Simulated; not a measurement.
# RbLiPdC2 (built on the sites of a database entry of Rb2PdC2): phonon inputs changed

Wanted: the effect of changed and faulty phonon settings on RbLiPdC2 (built on the sites of a database entry of Rb2PdC2).

Method: DFT RPBE, scalar-relativistic, plane waves, PAW.

The structure was built from a prototype and need not be the compound's stable phase.

## (1) The starting structure

The structure is trigonal, space group P3m1 (No. 156). The conventional cell has a = 5.119 Å, b = 5.119 Å, c = 5.284 Å, α = 90.00°, β = 90.00°, γ = 120.00°. Rb has 6 C at 2.97 to 3.13 Å nearest. Nearest to Li lie 3 Pd at 2.99 Å. Nearest to Pd lie 2 C at 1.99 to 2.02 Å and 3 Li at 2.99 Å. Nearest to C lie 1 C at 1.27 Å and 1 Pd at 2.02 Å and 3 Rb at 2.97 Å. Nearest to C lie 1 C at 1.27 Å and 1 Pd at 1.99 Å and 3 Rb at 3.13 Å. Farther neighbours are not listed.

## (2) Linear response at the zone centre

The cell comes from relaxations at this level that are not shown. The zone centre comes first: it holds the modes that light can see, as far as symmetry allows. The response to a homogeneous field gives the Born charges and the dielectric tensor, and its change with displacement the Raman tensors.

input.yaml

```yaml
crystal:
  lattice:
    - [5.1190258016, -3.0861e-06, 0.0]
    - [-2.5595102282, 4.4332079299, 0.0]
    - [0.0, 0.0, 5.2840897053]
  atoms:
    - { symbol: Rb, position: [0.3333333333, 0.6666666667, 0.3590777964] }
    - { symbol: Li, position: [0.6666666667, 0.3333333333, 0.8474530493] }
    - { symbol: Pd, position: [0.0, 0.0, -0.0702866388] }
    - { symbol: C, position: [0.0, 0.0, 0.311581815] }
    - { symbol: C, position: [0.0, 0.0, 0.5521739781] }
kpoints:
  mp_grid: { grid: [6, 6, 4] }
hamiltonian:
  xc: rpbe
scf:
  occupations: { method: fixed }
output:
  eigenvalues: true
phonons:
  method: dfpt
  dielectric: true
  rigid_motions: translations
  raman: true
```

Started as:

```sh
$ dft run input.yaml --threads 8 --pin off --max-ram 14336MiB --backend cpu --events-out ev --progress --plain --runs-dir out
```

Numbers of over 12 decimals in the logs are rounded to 6 here.

The program printed:

```text
Engine: dft, x86_64-unknown-linux-gnu
Pseudopotentials: kind: paw
Pseudopotential: Rb, paw, valence charge 9, recommended cutoff 420 eV (normal), Rb.paw
Pseudopotential: Li, paw, valence charge 3, recommended cutoff 420 eV (normal), Li.paw
Pseudopotential: Pd, paw, valence charge 18, recommended cutoff 420 eV (normal), Pd.paw
Pseudopotential: C, paw, valence charge 4, recommended cutoff 420 eV (normal), C.paw
Functional definition: RPBE
  parameter kappa = 0.804
  parameter beta = 0.066725
  exchange = rpbe_x(kappa = kappa, mu = beta*pi^2/3)
  correlation = pbe_c(beta = beta)
Crystal: 5 atoms, lattice volume = 119.916 Å³
Basis set: ecut = 420 eV, 2375 PW (Γ), exchange–correlation on 72×72×72 points (8 copies of the dense FFT grid, shifted against one another)
Bands: 24, of which v1, the nominal top of the filled ones, is band 19 counted from 1 (18 counted from 0)
Symmetry: 6 space group operations
k-points: 47 of 144 (irreducible under 2 space group operations, time reversal used)
Non-local potential: Rb, projectors of the file, l = 0: 3, l = 1: 2, l = 2: 2
Non-local potential: Li, projectors of the file, l = 0: 3, l = 1: 2, l = 2: 1
Non-local potential: Pd, projectors of the file, l = 0: 2, l = 1: 2, l = 2: 2, l = 3: 1
Non-local potential: C, projectors of the file, l = 0: 2, l = 1: 2, l = 2: 1
PAW form: soft (Blöchl's): semilocal exchange-correlation on the pseudo side does not see the compensation charge
PAW frozen core: Rb, regenerated for the run's functional, and the local potential with it (the file was generated under x = pbe(κ = 0.804, μ = 0.219515), c = pbe(β = 0.066725))
PAW frozen core: Pd, regenerated for the run's functional, and the local potential with it (the file was generated under x = pbe(κ = 0.804, μ = 0.219515), c = pbe(β = 0.066725))
PAW frozen core: C, regenerated for the run's functional, and the local potential with it (the file was generated under x = pbe(κ = 0.804, μ = 0.219515), c = pbe(β = 0.066725))
PAW one-centre angular grid: Rb, 110 points (default); XC on 64 Gauss nodes
PAW one-centre angular grid: Li, 110 points (default); XC on 64 Gauss nodes
PAW one-centre angular grid: Pd, 590 points (default); XC on 64 Gauss nodes
PAW one-centre angular grid: C, 110 points (default); XC on 64 Gauss nodes
Initial density: superposition of atomic densities (neutral atoms: chi_scale 0, normalization atom), corrected by the library's trained network
Initial wavefunctions: pseudopotential atomic-orbital guess
Functional: x = rpbe, c = pbe(β = 0.066725)
SCF iter   1: F=—  HF=-10964.041232 eV  |F-HF|=—  |Δ(HF+E_count)|=         —  Δρ=4.98e-3  dr2=5.01e-2  ethr=1.77e-3  ⟨swp⟩=5.0  Hψ=4583  notcnv=0  defer=132
preconditioner: auto → Resta (q_TF=auto, 2.253 Å⁻¹)  ε∞=4.7  [insulator: Δε(μ)=1.053 eV  Ē_g=8.984 eV  n_scr=20 (ndim 8)  ℏωp=17.3 eV  f_vac=0.133  ε∞_Penn≈4.7]
SCF iter   2: F=—  HF=-10964.036163 eV  |F-HF|=—  |Δ(HF+E_count)|=   5.07e-3  Δρ=2.99e-3  dr2=1.20e-2  ethr=1.32e-4  ⟨swp⟩=2.0  Hψ=1827  notcnv=0  defer=140
SCF iter   3: F=—  HF=-10964.034989 eV  |F-HF|=—  |Δ(HF+E_count)|=   1.17e-3  Δρ=1.22e-3  dr2=3.21e-3  ethr=3.16e-5  ⟨swp⟩=2.0  Hψ=1598  notcnv=0  defer=140
SCF iter   4: F=—  HF=-10964.035112 eV  |F-HF|=—  |Δ(HF+E_count)|=   1.23e-4  Δρ=5.11e-4  dr2=8.47e-4  ethr=8.44e-6  ⟨swp⟩=2.0  Hψ=1253  notcnv=0  defer=140
SCF iter   5: F=—  HF=-10964.035223 eV  |F-HF|=—  |Δ(HF+E_count)|=   1.11e-4  Δρ=1.78e-4  dr2=9.06e-5  ethr=2.23e-6  ⟨swp⟩=2.0  Hψ=1581  notcnv=0  defer=140
SCF iter   6: F=—  HF=-10964.035292 eV  |F-HF|=—  |Δ(HF+E_count)|=   6.93e-5  Δρ=1.03e-4  dr2=2.07e-5  ethr=2.39e-7  ⟨swp⟩=2.0  Hψ=1756  notcnv=0  defer=138
SCF iter   7: F=—  HF=-10964.035317 eV  |F-HF|=—  |Δ(HF+E_count)|=   2.43e-5  Δρ=3.07e-5  dr2=1.76e-6  ethr=5.45e-8  ⟨swp⟩=2.0  Hψ=1717  notcnv=0  defer=112
SCF iter   8: F=—  HF=-10964.035324 eV  |F-HF|=—  |Δ(HF+E_count)|=   7.14e-6  Δρ=7.84e-6  dr2=1.10e-7  ethr=4.63e-9  ⟨swp⟩=2.0  Hψ=1665  notcnv=0  defer=47
SCF iter   9: F=—  HF=-10964.035324 eV  |F-HF|=—  |Δ(HF+E_count)|=   4.88e-7  Δρ=2.18e-6  dr2=9.54e-9  ethr=2.89e-10  ⟨swp⟩=2.0  Hψ=1693  notcnv=0  defer=67
SCF iter  10: F=—  HF=-10964.035324 eV  |F-HF|=—  |Δ(HF+E_count)|=   5.05e-8  Δρ=6.13e-7  dr2=7.29e-10  ethr=2.51e-11  ⟨swp⟩=2.0  Hψ=1762  notcnv=0  defer=84
[...]
SCF iter  12: F=-10964.035324 eV  HF=-10964.035324 eV  |F-HF|=1.82e-11  |Δ(HF+E_count)|=  3.49e-10  Δρ=1.95e-7  dr2=5.85e-11  ethr=1.00e-12  ⟨swp⟩=7.1  Hψ=5631  notcnv=0
SCF 1 converged in 12 iterations: F = -10964.035324 eV  dr2 = 5.85e-11
  greatest PAW one-centre occupation: 1.000 electrons in one spin orbital (limit 2), on the Li atom at site 1 (counted from 0), in its partial waves of l = 0
DFPT response loops at Γ: preconditioner auto → Resta (q_TF=auto, 2.253 Å⁻¹)  ε∞=8.0 (no band partly filled); β = 1.00, the filter's whole step (`scf.mixing.beta` (0.50) is not read by the response loops at its default; to damp them type it under 1.00, their step now; it binds the ground state too); Broyden in place of MSR1
── the response to a field inside a basis, on 14×14×12 k-points: an SCF that follows is theirs, and a resumed run solves both again ──
Bands: 20, of which v1, the nominal top of the filled ones, is band 19 counted from 1 (18 counted from 0)
k-points: 630
Initial density: handed on by an earlier stage of this run
Initial wavefunctions: pseudopotential atomic-orbital guess (no wavefunctions were taken with the density)
Eigensolver: Dense (630 Hₖ)
SCF iter   1: F=—  HF=-10964.042109 eV  |F-HF|=—  |Δ(HF+E_count)|=         —  Δρ=6.79e-4  dr2=6.21e-4  ethr=1.00e-1
preconditioner: auto → Resta (q_TF=auto, 2.253 Å⁻¹)  ε∞=6.9  [insulator: Δε(μ)=0.971 eV  Ē_g=7.093 eV  n_scr=20 (ndim 8)  ℏωp=17.3 eV  f_vac=0.148  ε∞_Penn≈6.9]
SCF iter   2: F=—  HF=-10964.042027 eV  |F-HF|=—  |Δ(HF+E_count)|=   8.24e-5  Δρ=3.71e-4  dr2=1.44e-4  ethr=1.63e-6
SCF iter   3: F=—  HF=-10964.042007 eV  |F-HF|=—  |Δ(HF+E_count)|=   1.94e-5  Δρ=1.66e-4  dr2=2.25e-5  ethr=3.78e-7
SCF iter   4: F=—  HF=-10964.042006 eV  |F-HF|=—  |Δ(HF+E_count)|=   8.60e-7  Δρ=3.65e-5  dr2=2.34e-6  ethr=5.93e-8
SCF iter   5: F=—  HF=-10964.042007 eV  |F-HF|=—  |Δ(HF+E_count)|=   3.00e-7  Δρ=9.68e-6  dr2=2.71e-7  ethr=6.17e-9
SCF iter   6: F=—  HF=-10964.042007 eV  |F-HF|=—  |Δ(HF+E_count)|=   2.11e-7  Δρ=8.10e-6  dr2=1.25e-7  ethr=7.14e-10
SCF iter   7: F=—  HF=-10964.042007 eV  |F-HF|=—  |Δ(HF+E_count)|=   1.50e-8  Δρ=2.20e-6  dr2=9.13e-9  ethr=3.28e-10
SCF iter   8: F=—  HF=-10964.042007 eV  |F-HF|=—  |Δ(HF+E_count)|=   1.89e-8  Δρ=5.82e-7  dr2=8.16e-10  ethr=2.40e-11
[...]
WARN: field response: ε∞ stands inside a basis, on 14×14×12 points; the force constants stand on the 6×6×4 k-mesh, whose period is 9.08 times the interband length at k = (0.0000, -0.5000, -0.5000), direct gap 0.933 eV, under 14: take them and everything formed from them as unconverged, and compare with a denser kpoints.mp_grid
SCF converged after 12 iterations
Free energy (F): -10964.035324 eV
Harris-Foulkes:  -10964.035324 eV  (|F-HF|=1.82e-11)
Internal energy: -10964.035324 eV  (E = F + TS)
E sigma→0 (E₀):  -10964.035324 eV
Fermi energy:    4.143290 eV
--- Per-component energies (eV) ---
  E_band       = -581.553691
  E_kinetic    = 901.616353
  E_local      = -4713.271762  (includes V_loc(G=0)·N_el)
  E_nonlocal   = 408.038192
  E_hartree    = 1845.418853
  E_xc         = -405.620605
  E_vxc        = -478.939911  (∫ρ·V_xc dr)
  E_paw        = -6603.361190  (= ΣΔE_a)
  E_vpaw       = -389.834076  (= ΣTr[D̂ρ^β])
  E_aug_tail   = 0.000198  (compensation charges beyond the density's cutoff)
  E_ewald      = -2396.650798
  E_core_change = -0.204565  (= ΣΔE_core)
  E_smearing   = -0.000000  (= −TS)
  E_closure    = 0.000000  (closes the sum)
  Σ components = -10964.035324   (vs F -10964.035324, Δ=0.00e0)
--- Band table (eV; the first three rows and the last of 47) ---
  k-point 0: bands = [... 15 lower, 2.1457, 2.2536, 2.7131, 2.7131, 8.2892, 9.1167, 9.4332, 9.4332, ... 1 higher]
  k-point 1: bands = [... 15 lower, 2.6826, 2.6826, 3.2380, 3.2380, 7.8104, 8.1159, 8.1159, 8.5787, ... 1 higher]
  k-point 2: bands = [... 15 lower, 2.6778, 2.6778, 4.0623, 4.0623, 7.0586, 7.0586, 7.4278, 8.1377, ... 1 higher]
  k-point 46: bands = [... 15 lower, 2.8052, 3.0529, 3.2321, 3.2864, 5.9034, 6.7588, 8.0329, 9.1777, ... 1 higher]
--- Phonons (Γ-DFPT): 10 representative perturbations + reference, on 47 of 144 k-points (Σ response iterations 37) ---
  k mesh reduced under 2 symmetry operations, with k and −k counted as one. Each operation leaves every solved perturbation unchanged. A smaller set is not considered because the run solves the response to a homogeneous field
  ASR residual: 3.705e-4 → 0.000e0 eV/Å²; symmetrization residual: 1.111e-4 eV/Å²
  ASR residual per site (eV/Å²): 9.15e-5 3.59e-5 3.70e-4 1.13e-4 4.72e-5
  Γ frequencies (cm⁻¹): 0.00 0.00 0.00 23.35 83.87 83.87 110.87 110.87 144.28 307.66 307.66 366.26 366.26 509.15 1818.02
  ε∞ (high-frequency dielectric tensor):
        4.009422     0.000000     0.000000
       -0.000000     4.009422     0.000000
        0.000000     0.000000    11.344875
  ε⁰ (static dielectric tensor: ions relaxed, cell fixed):
       24.687581     0.000000    -0.000000
        0.000000    24.687581     0.000000
       -0.000000     0.000000    81.888818
  ε⁰ − ε∞ (ionic part):
       20.678159     0.000000    -0.000000
        0.000000    20.678159     0.000000
       -0.000000     0.000000    70.543942
  softest optical mode at Γ: 23.35 cm⁻¹; the repairs (sum rule, projections) moved no ω² at Γ by more than (8.24 cm⁻¹)²
  Born effective charges Z* (e; rows j = field, columns β = displacement):
    site 0:
         1.23016    0.00000    0.00000
         0.00000    1.23016    0.00000
         0.00000    0.00000    1.12519
    site 1:
         1.39775    0.00000    0.00000
         0.00000    1.39775    0.00000
         0.00000    0.00000    1.03965
    site 2:
        -1.30630   -0.00000   -0.00000
        -0.00000   -1.30630   -0.00000
        -0.00000   -0.00000   -2.01373
    site 3:
        -0.65612    0.00000   -0.00000
         0.00000   -0.65612   -0.00000
        -0.00000    0.00000    0.51581
    site 4:
        -0.66549   -0.00000   -0.00000
        -0.00000   -0.66549   -0.00000
        -0.00000   -0.00000   -0.66692
  Z* charge neutrality: 3.788e-3 e pre-enforcement
  solved inside a basis spanned on kpoints, on 14×14×12 k-points transformed towards the longest dipole, which do not settle them: ε∞ is read to err by 2.0e-1, Z* by 1.2e-1 e (field_mesh: kpoints solves on kpoints); Z* is corrected for what the basis lacks
  Raman tensors (in the event stream and the table raman_tensors.tsv): an entry may err by 1.0e1 Å², one of the second-order susceptibility by 3.4e0 pm/V (basis, points and sum rule); their sum over the sites missed zero by 2.608e-3 Å² ahead of its enforcement
  optical modes at Γ without the LO–TO term, one row a degenerate level:
      ω (cm⁻¹)  modes    IR ((D/Å)²/amu)  static Raman (Å⁴/amu)  depolarisation
         23.35      1             2.0936               167.0349           0.407
         83.87      2            16.2194                36.5086           0.750
        110.87      2             0.0457                 1.4368           0.750
        144.28      1             2.6442               144.1399           0.578
        307.66      2             1.1994                 6.0906           0.750
        366.26      2             0.4371                 4.7671           0.750
        509.15      1             0.1125              1003.9556           0.318
       1818.02      1             1.3292            510144.0482           0.346
  optical modes at Γ + LO–TO along q̂ = [1.0000, 0.0000, 0.0000]:
      ω (cm⁻¹)  modes    IR ((D/Å)²/amu)  static Raman (Å⁴/amu)  depolarisation
         23.35      1             2.0936               167.0349           0.407
         83.87      1             8.1097                18.2543           0.750
        110.79      1             0.0007                 1.1617           0.750
        110.87      1             0.0228                 0.7184           0.750
        144.28      1             2.6442               144.1399           0.578
        202.69      1             7.0026                21.5216           0.750
        307.66      1             0.5997                 3.0453           0.750
        314.40      1             1.4416                 7.2095           0.750
        366.26      1             0.2186                 2.3835           0.750
        368.28      1             0.5059                 7.4462           0.750
        509.15      1             0.1125              1003.9556           0.318
       1818.02      1             1.3292            510144.0482           0.346
  optical modes at Γ + LO–TO along q̂ = [0.0000, 1.0000, 0.0000]:
      ω (cm⁻¹)  modes    IR ((D/Å)²/amu)  static Raman (Å⁴/amu)  depolarisation
         23.35      1             2.0936               167.0349           0.407
         83.87      1             8.1097                18.2543           0.750
        110.79      1             0.0007                 1.1617           0.750
        110.87      1             0.0228                 0.7184           0.750
        144.28      1             2.6442               144.1399           0.578
        202.69      1             7.0026                21.5216           0.750
        307.66      1             0.5997                 3.0453           0.750
        314.40      1             1.4416                 7.2095           0.750
        366.26      1             0.2186                 2.3835           0.750
        368.28      1             0.5059                 7.4462           0.750
        509.15      1             0.1125              1003.9556           0.318
       1818.02      1             1.3292            510144.0482           0.346
  optical modes at Γ + LO–TO along q̂ = [0.0000, 0.0000, 1.0000]:
      ω (cm⁻¹)  modes    IR ((D/Å)²/amu)  static Raman (Å⁴/amu)  depolarisation
         56.57      1             1.3308               228.3153           0.323
         83.87      2            16.2194                36.5086           0.750
        110.87      2             0.0457                 1.4368           0.750
        159.94      1             3.3939               420.6916           0.430
        307.66      2             1.1994                 6.0906           0.750
        366.26      2             0.4371                 4.7671           0.750
        509.33      1             0.1194               918.9458           0.323
       1818.60      1             1.3353            504713.0261           0.347
```

It took 9.6 min on 8 threads of Intel Xeon Platinum 8488C (Sapphire Rapids), shared host; peak memory 6.4 GiB; 74 min of CPU time.

The column dr2 measures how far the density is from self-consistency, as an energy; F and HF (Harris–Foulkes) agree once it is small.

A gap read on the k-mesh alone can miss the band edges.

Numbers from this step:

| Property | Result |
| --- | --- |
| gap on the k-mesh | 0.9325 eV |
| volume per atom | 23.98 Å³ |
| sum-rule residual before enforcement | 3.70e-4 eV/Å² |
| miss of the charge sum rule | 0.003788 e |
| estimated error of the dielectric tensor | 0.2001 |
| estimated error of the Born charges | 0.1201 e |
| point group | 3m |
| highest optical mode at the zone centre (no LO-TO term) | 1818 cm⁻¹ |
| lowest optical zone-centre mode | 23.35 cm⁻¹ |
| mean high-frequency dielectric constant | 6.455 |
| largest Born charge (third of the trace) | -1.542 e |
| mean static dielectric constant | 43.75 |
| top of the zone-centre spectrum with the field | 1819 cm⁻¹ |

Without the LO-TO term. Patterns of degenerate modes are one choice out of their space. Modes at Γ, with each element's share of the kinetic energy:

| mode | frequency (cm⁻¹) | symmetry | Rb % | Li % | Pd % | C % |
| --- | --- | --- | --- | --- | --- | --- |
| 1 | 0.0 | acoustic | 38 | 3 | 48 | 11 |
| 2 | 0.0 | acoustic | 38 | 3 | 48 | 11 |
| 3 | 0.0 | acoustic | 38 | 3 | 48 | 11 |
| 4 | 23.4 | A1 | 53 | 5 | 33 | 8 |
| 5 | 83.9 | E | 4 | 82 | 11 | 3 |
| 6 | 83.9 | E | 4 | 82 | 11 | 3 |
| 7 | 110.9 | E | 54 | 14 | 32 | 0 |
| 8 | 110.9 | E | 54 | 14 | 32 | 0 |
| 9 | 144.3 | A1 | 8 | 91 | 0 | 0 |
| 10 | 307.7 | E | 3 | 1 | 8 | 88 |
| 11 | 307.7 | E | 3 | 1 | 8 | 88 |
| 12 | 366.3 | E | 1 | 0 | 1 | 98 |
| 13 | 366.3 | E | 1 | 0 | 1 | 98 |
| 14 | 509.1 | A1 | 0 | 0 | 19 | 81 |
| 15 | 1818.0 | A1 | 0 | 0 | 0 | 100 |

Displacements in mode 4 (23.4 cm⁻¹), the largest set to 1:
```
Rb1  0.00  0.00  0.90
Li2  0.00  0.00  1.00
Pd3  0.00  0.00 -0.63
C4   0.00  0.00 -0.67
C5   0.00  0.00 -0.68
```

Displacements in mode 6 (83.9 cm⁻¹), the largest set to 1:
```
Rb1  0.06  0.00  0.00
Li2  1.00  0.01  0.00
Pd3 -0.09  0.00  0.00
C4  -0.07  0.00  0.00
C5  -0.12  0.00  0.00
```

Before it was imposed, the acoustic sum rule was missed by 3.7e-4 eV/Å² and the charge sum rule by 0.0038 e. Small misses are needed for a sound result but don't prove that mesh and cutoff are converged. The lowest optical mode is real, 23.4 cm⁻¹.

The log warns of the k mesh: “the force constants stand on the 6×6×4 k-mesh, whose period is 9.08 times the interband length at k = (0.0000, -0.5000, -0.5000), direct gap 0.933 eV, under 14: take them and everything formed from them as unconverged”.

[end of part 1 of 3]

[Logs are printed without paths, hosts, clocks, repeated set-up lines and the standing remarks that a program may print on its own settings, such as how far it seeks lower states.]

[Hosts, paths, dates, database ids (printed as entryN), source tags and the programs' standing remarks are cut or masked in the printed files.]
